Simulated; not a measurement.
## HfSeS monolayer, Janus under biaxial strain in the plane of the sheet

Wanted: the shifts of the zone-centre modes of HfSeS monolayer, Janus with strain.

Main program and level: unnamed code; DFT LDA, scalar-relativistic, plane waves, PAW; PAW set soft_1.

### 1. Starting point

The cell holds 3 atoms: 1 Hf, 1 S and 1 Se. Cell: a = 3.720 Å, b = 3.720 Å, c = 30.000 Å, α = 90.0°, β = 90.0°, γ = 120.0°. Vacuum lies along c. The height across the vacuum is the one that the program set for its solve, not the one typed.

Coordinates:

```cif
data_structure
_symmetry_space_group_name_H-M 'P 1'
_symmetry_Int_Tables_number 1
_cell_length_a 3.7200
_cell_length_b 3.7200
_cell_length_c 30.0000
_cell_angle_alpha 90.000
_cell_angle_beta 90.000
_cell_angle_gamma 120.000
_cell_volume 359.53
loop_
_atom_site_label
_atom_site_type_symbol
_atom_site_fract_x
_atom_site_fract_y
_atom_site_fract_z
_atom_site_occupancy
Hf1 Hf 0.00000 0.00000 0.33333 1
S2 S 0.33333 0.66667 0.38333 1
Se3 Se 0.66667 0.33333 0.28000 1
```

### 2. A rough relaxation first

A rough relaxation comes first, because large forces or stress need no tight tolerances yet. The program lengthens the typed cell of 20.0 Å along the normal to 30.0 Å, as its cut-off of the electrostatics needs, and moves no atom.

The input, input.yaml:

```yaml
crystal:
  lattice:
    - [3.72, 0.0, 0.0]
    - [-1.86, 3.22161, 0.0]
    - [0.0, 0.0, 20.0]
  atoms:
    - { symbol: Hf, position: [0.0, 0.0, 0.5] }
    - { symbol: S, position: [0.333333, 0.666667, 0.575] }
    - { symbol: Se, position: [0.666667, 0.333333, 0.42] }
  periodic: [true, true, false]
kpoints:
  mp_grid: { grid: [6, 6, 1] }
hamiltonian:
  xc: lda
  pseudopotentials: { kind: paw, paw: { folder: soft_1 }, xc_functional: pbe }
scf:
  occupations: { method: gaussian, width: 0.1 }
output:
  forces: true
  stress: true
  eigenvalues: true
relax:
  adjacent_minimum: "off"
  f_tol: 0.05
  max_steps: 80
  cell: { stress_2d_tol: 0.02 }
```

On the command line:

```console
$ dft run input.yaml --threads 8 --pin off --max-ram 16384MiB --backend cpu --events-out ev --progress --plain --runs-dir out
```

Numbers of over 12 decimals in the logs are rounded to 6 here.

Output:

```text
[...]
F+E_penalty+E_count = -21734.48052835 eV   max|allowed force component| = 8.252e-3 eV/Å   (the final SCF, on the basis selected at the relaxed cell)
  cell:  # Å, volume = 341.8879 Å³
    - [3.627571, -6.84094262758031e-18, 0]
    - [-1.813785, 3.141568, 0]
    - [0, 0, 30.0]
  atoms:
    - { symbol: Hf, position: [0, 0, 0.334762] }
    - { symbol: S, position: [0.333333, 0.666667, 0.380682] }
    - { symbol: Se, position: [0.666667, 0.333333, 0.281222] }
[key lines of the parts left out:]
SCF converged after 10 iterations
Free energy (F): -21734.480528 eV
Fermi energy:    -5.542801 eV
P = ½ c Tr σ = 0.0053 N/m
```

Run time: 8.2 s. Hardware: 8 threads of Arm Neoverse V1, shared host; peak memory 0.76 GiB; 58 s of CPU time.

Step by step:

```
step  energy less that of the first step (eV)  largest force component (eV/Å)  volume (Å³)
   1                                   0.0000                          1.4993       359.53
   2                                  -0.0839                          1.1426       351.86
   3                                  -0.1780                          0.1137       345.89
   4                                  -0.1808                          0.0732       342.72
   5                                  -0.1811                          0.0082       341.89
  6*                                  -0.1804                          0.0083       341.89
```

Relaxation steps marked * repeat the geometry before them on a plane-wave basis chosen anew for their cell, so energy and pressure can jump there.

Forces are held to the 6 operations that the run works with; a distortion that breaks them can't arise in this run.

| cell as run | before | after | change |
| --- | --- | --- | --- |
| a (Å) | 3.720 | 3.628 | -2.5 % |
| b (Å) | 3.720 | 3.628 | -2.5 % |

The atoms that moved most (Å, along periodic axes as changes of fractional coordinates times the final cell, across vacuum about the mean position):

| atom | dx | dy | dz | length |
| --- | --- | --- | --- | --- |
| S2 | 0.000 | 0.000 | -0.080 | 0.080 |
| Hf1 | 0.000 | 0.000 | 0.043 | 0.043 |
| Se3 | 0.000 | 0.000 | 0.037 | 0.037 |

Final coordinates:

```xyz
3
Lattice="3.6276 0.0000 0.0000 -1.8138 3.1416 0.0000 0.0000 0.0000 30.0000" Properties=species:S:1:pos:R:3
Hf    0.0000    0.0000   10.0429
S     0.0000    2.0944   11.4205
Se    1.8138    1.0472    8.4367
```

Numbers from this step:

```yaml
gap_on_the_k_mesh: 0.5469 eV
area_per_atom: 3.799 Å²
```

The relaxation ends with a largest force component of 0.0083 eV/Å.

### 3. Bringing the structure to rest

Harmonic phonons are second derivatives at a point where the forces vanish, and they are wanted at zero stress, so atoms and cell are relaxed first.

The input, input.yaml:

```yaml
crystal:
  lattice:
    - [3.6275708007, 0.0, 0.0]
    - [-1.8137854004, 3.1415684674, 0.0]
    - [0.0, 0.0, 30.0]
  atoms:
    - { symbol: Hf, position: [0.0, 0.0, 0.3347617967] }
    - { symbol: S, position: [0.3333333333, 0.6666666667, 0.3806824405] }
    - { symbol: Se, position: [0.6666666667, 0.3333333333, 0.2812224295] }
  periodic: [true, true, false]
kpoints:
  mp_grid: { grid: [12, 12, 1] }
hamiltonian:
  xc: lda
  pseudopotentials: { kind: paw, paw: { folder: soft_1 }, xc_functional: pbe }
scf:
  occupations: { method: gaussian, width: 0.02 }
output:
  forces: true
  stress: true
  eigenvalues: true
  write_density: true
  write_potential: true
  elf: true
  volumetric_format: npy
relax:
  adjacent_minimum: "off"
  f_tol: 0.005
  max_steps: 80
  cell: { stress_2d_tol: 0.02 }
```

Output:

```text
[...]
Crystal: 3 atoms, lattice volume = 341.888 Å³
Basis set: ecut = 420 eV, 6605 PW (Γ)
Bands: 29, of which v1, the nominal top of the filled ones, is band 24 counted from 1 (23 counted from 0)
Symmetry: 6 space group operations
[...]
k-points: 19 of 144 (time reversal used)
[...]
SCF iter   1: F=—  HF=-21735.225488 eV  |F-HF|=—  |Δ(HF+E_count)|=         —  Δρ=2.05e-2  dr2=2.16e0  ethr=3.10e-3  ⟨swp⟩=15.4  Hψ=3882  notcnv=0
[...]
SCF iter  12: F=-21734.503530 eV  HF=-21734.503530 eV  |F-HF|=1.16e-9  |Δ(HF+E_count)|=  1.86e-10  Δρ=4.91e-7  dr2=1.70e-9  ethr=1.21e-11  ⟨swp⟩=10.1  Hψ=4609  notcnv=0
SCF 1 converged in 12 iterations: F = -21734.503530 eV  dr2 = 1.70e-9
[...]
relax step   1: F+E_penalty+E_count = -21734.50352994 eV  Δ(F+E_penalty+E_count) = +0.000e0 eV  max|allowed force component| = 2.773e-2 eV/Å  Δτ_max = 0.0000 Å  P = -0.179 N/m  Ω = 341.888 Å³  fix = [c, alpha, beta]  reactions: c -0.000 N/m  (12 SCF iters, dr2 threshold 1.00e-7 eV, accepted)
Crystal: 3 atoms, lattice volume = 340.084 Å³
Basis set: ecut = 420 eV, 6581 PW (Γ)
[...]
SCF iter   7: F=-21734.503789 eV  HF=-21734.503789 eV  |F-HF|=2.26e-9  |Δ(HF+E_count)|=   1.67e-8  Δρ=1.20e-6  dr2=5.91e-9  ethr=8.23e-11  ⟨swp⟩=14.2  Hψ=5999  notcnv=0
SCF 2 converged in 7 iterations: F = -21734.503789 eV  dr2 = 5.91e-9
relax step   2: F+E_penalty+E_count = -21734.50378914 eV  Δ(F+E_penalty+E_count) = -2.592e-4 eV  max|allowed force component| = 6.537e-2 eV/Å  Δτ_max = 0.0109 Å  P = -0.084 N/m  Ω = 340.084 Å³  energy of the carried Pulay correction = +8.855e-5 eV  fix = [c, alpha, beta]  reactions: c -0.000 N/m  (7 SCF iters, dr2 threshold 4.81e-8 eV, accepted)
Crystal: 3 atoms, lattice volume = 340.409 Å³
[...]
SCF iter   6: F=-21734.504003 eV  HF=-21734.504003 eV  |F-HF|=1.31e-8  |Δ(HF+E_count)|=   7.74e-9  Δρ=2.77e-6  dr2=2.15e-8  ethr=5.56e-10  ⟨swp⟩=19.3  Hψ=6443  notcnv=0
SCF 3 converged in 6 iterations: F = -21734.504003 eV  dr2 = 2.15e-8
  Residual-converged pass: ⟨swp⟩=1.0  Hψ=627  notcnv=0  max |occ|·‖R‖ = 7.1e-9 eV (tolerance 1.0e-8 eV)  dr2=2.15e-8  dr2_onsite=1.09e-8  max |Δocc| = 5.9e-85
relax step   3: F+E_penalty+E_count = -21734.50400346 eV  Δ(F+E_penalty+E_count) = -2.143e-4 eV  max|allowed force component| = 1.491e-2 eV/Å  Δτ_max = 0.0051 Å  P = -0.019 N/m  Ω = 340.409 Å³  energy of the carried Pulay correction = +7.256e-5 eV  fix = [c, alpha, beta]  reactions: c -0.000 N/m  (6 SCF iters, dr2 threshold 2.67e-7 eV, accepted)
[...]
relax step   4: F+E_penalty+E_count = -21734.50401473 eV  Δ(F+E_penalty+E_count) = -1.127e-5 eV  max|allowed force component| = 5.321e-3 eV/Å  Δτ_max = 0.0004 Å  P = -0.006 N/m  Ω = 340.335 Å³  energy of the carried Pulay correction = +7.619e-5 eV  fix = [c, alpha, beta]  reactions: c -0.000 N/m  (4 SCF iters, dr2 threshold 1.39e-8 eV, accepted)
[...]
relax step   5: F+E_penalty+E_count = -21734.50401818 eV  Δ(F+E_penalty+E_count) = -3.450e-6 eV  max|allowed force component| = 9.310e-5 eV/Å  Δτ_max = 0.0002 Å  P = +0.000 N/m  Ω = 340.288 Å³  energy of the carried Pulay correction = +7.849e-5 eV  fix = [c, alpha, beta]  reactions: c +0.000 N/m  (5 SCF iters, dr2 threshold 1.77e-9 eV, accepted)
[...]
SCF iter  10: F=-21734.503954 eV  HF=-21734.503954 eV  |F-HF|=2.04e-10  |Δ(HF+E_count)|=  7.28e-12  Δρ=8.82e-9  dr2=2.56e-13  ethr=1.00e-12  ⟨swp⟩=10.7  Hψ=3769  notcnv=0
SCF 6 converged in 10 iterations: F = -21734.503954 eV  dr2 = 2.56e-13
relax step   6: F+E_penalty+E_count = -21734.50395446 eV  Δ(F+E_penalty+E_count) = +6.372e-5 eV  max|allowed force component| = 1.367e-4 eV/Å  Δτ_max = 0.0000 Å  P = -0.000 N/m  Ω = 340.288 Å³  fix = [c, alpha, beta]  reactions: c -0.000 N/m  stress off target by 3.60e-4 N/m on what of the cell is left free  SCF on the basis re-selected at this cell (its energy is not comparable with the rows above)  (10 SCF iters)
[...]
WARN: The output density's exchange-correlation potential varies sharply where the density is thin. Do not read a vacuum level from v_tot or v_xc, or from such a field of the output density. On a cell that repeats whose density bears no net charge and no dipole along the vacuum's axis use v_es (v_loc + v_h of the components); under efield.dipole_correction with no amplitude use v_es + v_field, which holds any externa [...]
SCF converged after 10 iterations
Free energy (F): -21734.503954 eV
[...]
Internal energy: -21734.503954 eV  (E = F + TS)
E sigma→0 (E₀):  -21734.503954 eV
Fermi energy:    -5.533806 eV
[...]
--- Forces (eV/Å), atoms counted from 1 ---
  atom   1  Hf    -0.00000000     0.00000000     0.00002117
  atom   2  S     -0.00000000    -0.00000000     0.00022267
  atom   3  Se     0.00000000     0.00000000     0.00001403
  max |Σ_I F_I| component: 2.58e-4 eV/Å
--- 2D stress c σ (N/m, compression-positive) ---
       -0.000360       0.000000      -0.000000
        0.000000      -0.000360       0.000000
       -0.000000       0.000000      -0.000000
  P = ½ c Tr σ = -0.0004 N/m
--- Band table (eV; the first three rows and the last of 19) ---
  k-point 0: bands = [... 20 lower, -8.8478, -7.2301, -5.7958, -5.7958, -4.3723, -4.3723, -3.7505, -1.2692, ... 1 higher]
  k-point 1: bands = [... 20 lower, -8.8091, -7.0457, -6.4374, -6.0656, -4.3323, -4.0585, -3.5386, -1.1435, ... 1 higher]
  k-point 2: bands = [... 20 lower, -8.7190, -7.6329, -6.7403, -6.5071, -4.5311, -3.5039, -3.1596, -1.5375, ... 1 higher]
  k-point 18: bands = [... 20 lower, -9.6419, -8.2604, -8.1353, -8.0491, -3.5887, -2.9598, -2.7273, -0.5178, ... 1 higher]
--- Relaxed structure (5 steps of the walk, 5 accepted, 1 SCFs on fresh bases) ---
[...]
cell:  # Å, volume = 340.2881 Å³
    - [3.619074, 2.8799883501015326e-11, 0]
    - [-1.809537, 3.134209673504, 0]
    - [0, 0, 30.0]
  atoms:
    - { symbol: Hf, position: [0, 0, 0.334777] }
    - { symbol: S, position: [0.333333, 0.666667, 0.380857] }
    - { symbol: Se, position: [0.666667, 0.333333, 0.281033] }
```

Elapsed: 24 s, on 8 threads; peak memory 0.9 GiB; 2.9 min of CPU time.

The steps of the relaxation:

```
step  energy less that of the first step (eV)  largest force component (eV/Å)  volume (Å³)
   1                                   0.0000                          0.0277       341.89
   2                                  -0.0003                          0.0654       340.08
   3                                  -0.0005                          0.0149       340.41
   4                                  -0.0005                          0.0053       340.33
   5                                  -0.0005                          0.0001       340.29
  6*                                  -0.0004                          0.0001       340.29
```

Relaxation steps marked * repeat the geometry before them on a plane-wave basis chosen anew for their cell, so energy and pressure can jump there.

The run keeps the 6 symmetry operations that it works with, so distortions that break them were not tested.

| cell as run | before | after | change |
| --- | --- | --- | --- |
| a (Å) | 3.628 | 3.619 | -0.2 % |
| b (Å) | 3.628 | 3.619 | -0.2 % |

Final coordinates:

```
Hf S Se
1.0
     3.61907    0.00000    0.00000
    -1.80954    3.13421    0.00000
     0.00000    0.00000   30.00000
Hf S Se
1 1 1
Direct
  0.00000 0.00000 0.33478
  0.33333 0.66667 0.38086
  0.66667 0.33333 0.28103
```

Numbers from this step:

- gap on the k-mesh: 0.5244 eV
- area per atom: 3.781 Å²

Valence density in the ac plane at fractional y = 0.333, with atoms of Se within 0.2 Å of it. It is the smooth field of the valence electrons, not physical close to the nuclei.

Ten steps, logarithmic in the rise over the least value, from '0' (0 e/Å³) to '9' (19 e/Å³), each cell a mean:
```
00000000000000
00000000000000
00000000000000
00000000000000
00000000000000
00000000000000
00000000000000
00000000000000
00000000000000
00000000000000
00000000000000
00000000000000
00000000000000
00000000000000
12221100000001
22222111000011
11111223566422
10001234899632
00000000000000
00000000000000
00000000000000
00000000000000
00000000000000
00000000000000
```
Columns run along a (3.6 Å), rows up along c (30.0 Å). Atoms in or near the plane, at fractional coordinates: Se at (0.67, 0.28).

Electrostatic potential energy in the ac plane at fractional y = 0.333, with atoms of Se within 0.2 Å of it. With pseudopotentials it is smooth inside the atoms' cores, unlike the true potential.

Ten even steps from '0' (-12 eV) to '9' (0 eV), each cell a mean:
```
99999999999999
99999999999999
99999999999999
99999999999999
99999999999999
99999999999999
99999999999999
99999999999999
99999999999999
99999999999999
99999999999999
99999999999999
99999999999999
99999999999999
65456788999987
10001356777754
32223321122122
68887410344002
99999998888899
99999999999999
99999999999999
99999999999999
99999999999999
99999999999999
```
Columns run along a (3.6 Å; values clipped at the 3rd and 97th percentile), rows up along c (30.0 Å). Atoms in or near the plane, at fractional coordinates: Se at (0.67, 0.28).

ELF in the ac plane at fractional y = 0.333, with atoms of Se within 0.2 Å of it. It is the smooth field of the valence electrons, not physical close to the nuclei.

Values, 24 rows by 14 columns, each cell a mean:
```
0.00 0.00 0.00 0.00 0.00 0.00 0.00 0.00 0.00 0.00 0.00 0.00 0.00 0.00
0.00 0.00 0.00 0.00 0.00 0.00 0.00 0.00 0.00 0.00 0.00 0.00 0.00 0.00
0.00 0.00 0.00 0.00 0.00 0.00 0.00 0.00 0.00 0.00 0.00 0.00 0.00 0.00
0.00 0.00 0.00 0.00 0.00 0.00 0.00 0.00 0.00 0.00 0.00 0.00 0.00 0.00
0.00 0.00 0.00 0.00 0.00 0.00 0.00 0.00 0.00 0.00 0.00 0.00 0.00 0.00
0.00 0.00 0.00 0.00 0.00 0.00 0.00 0.00 0.00 0.00 0.00 0.00 0.00 0.00
0.00 0.00 0.00 0.00 0.00 0.00 0.00 0.00 0.00 0.00 0.00 0.00 0.00 0.00
0.00 0.00 0.00 0.00 0.00 0.00 0.00 0.00 0.00 0.00 0.00 0.00 0.00 0.00
0.00 0.00 0.00 0.00 0.00 0.00 0.00 0.00 0.00 0.00 0.00 0.00 0.00 0.00
0.00 0.00 0.00 0.00 0.00 0.00 0.00 0.00 0.00 0.00 0.00 0.00 0.00 0.00
0.00 0.00 0.00 0.00 0.00 0.00 0.00 0.00 0.00 0.00 0.00 0.00 0.00 0.00
0.00 0.00 0.00 0.00 0.00 0.00 0.00 0.00 0.00 0.00 0.00 0.00 0.00 0.00
0.00 0.01 0.01 0.01 0.01 0.00 0.00 0.00 0.00 0.00 0.00 0.00 0.00 0.00
0.19 0.27 0.30 0.29 0.23 0.14 0.06 0.02 0.01 0.00 0.00 0.01 0.03 0.09
0.67 0.76 0.79 0.77 0.71 0.56 0.33 0.15 0.05 0.03 0.03 0.09 0.24 0.46
0.28 0.33 0.35 0.34 0.30 0.25 0.20 0.18 0.17 0.17 0.17 0.16 0.18 0.23
0.35 0.20 0.13 0.16 0.28 0.46 0.61 0.66 0.61 0.56 0.59 0.65 0.63 0.53
0.58 0.29 0.12 0.20 0.47 0.71 0.79 0.74 0.58 0.48 0.52 0.69 0.78 0.77
0.16 0.05 0.01 0.03 0.10 0.28 0.47 0.57 0.64 0.66 0.65 0.61 0.52 0.37
0.00 0.00 0.00 0.00 0.00 0.01 0.03 0.05 0.07 0.08 0.08 0.06 0.04 0.02
0.00 0.00 0.00 0.00 0.00 0.00 0.00 0.00 0.00 0.00 0.00 0.00 0.00 0.00
0.00 0.00 0.00 0.00 0.00 0.00 0.00 0.00 0.00 0.00 0.00 0.00 0.00 0.00
0.00 0.00 0.00 0.00 0.00 0.00 0.00 0.00 0.00 0.00 0.00 0.00 0.00 0.00
0.00 0.00 0.00 0.00 0.00 0.00 0.00 0.00 0.00 0.00 0.00 0.00 0.00 0.00
```
Columns run along a (3.6 Å), rows up along c (30.0 Å). Atoms in or near the plane, at fractional coordinates: Se at (0.67, 0.28).

[end of part 1 of 3]

[Logs are printed without paths, hosts, clocks, repeated set-up lines and the standing remarks that a program may print on its own settings, such as how far it seeks lower states.]

[Hosts, paths, dates, database ids (printed as entryN), source tags and the programs' standing remarks are cut or masked in the printed files.]
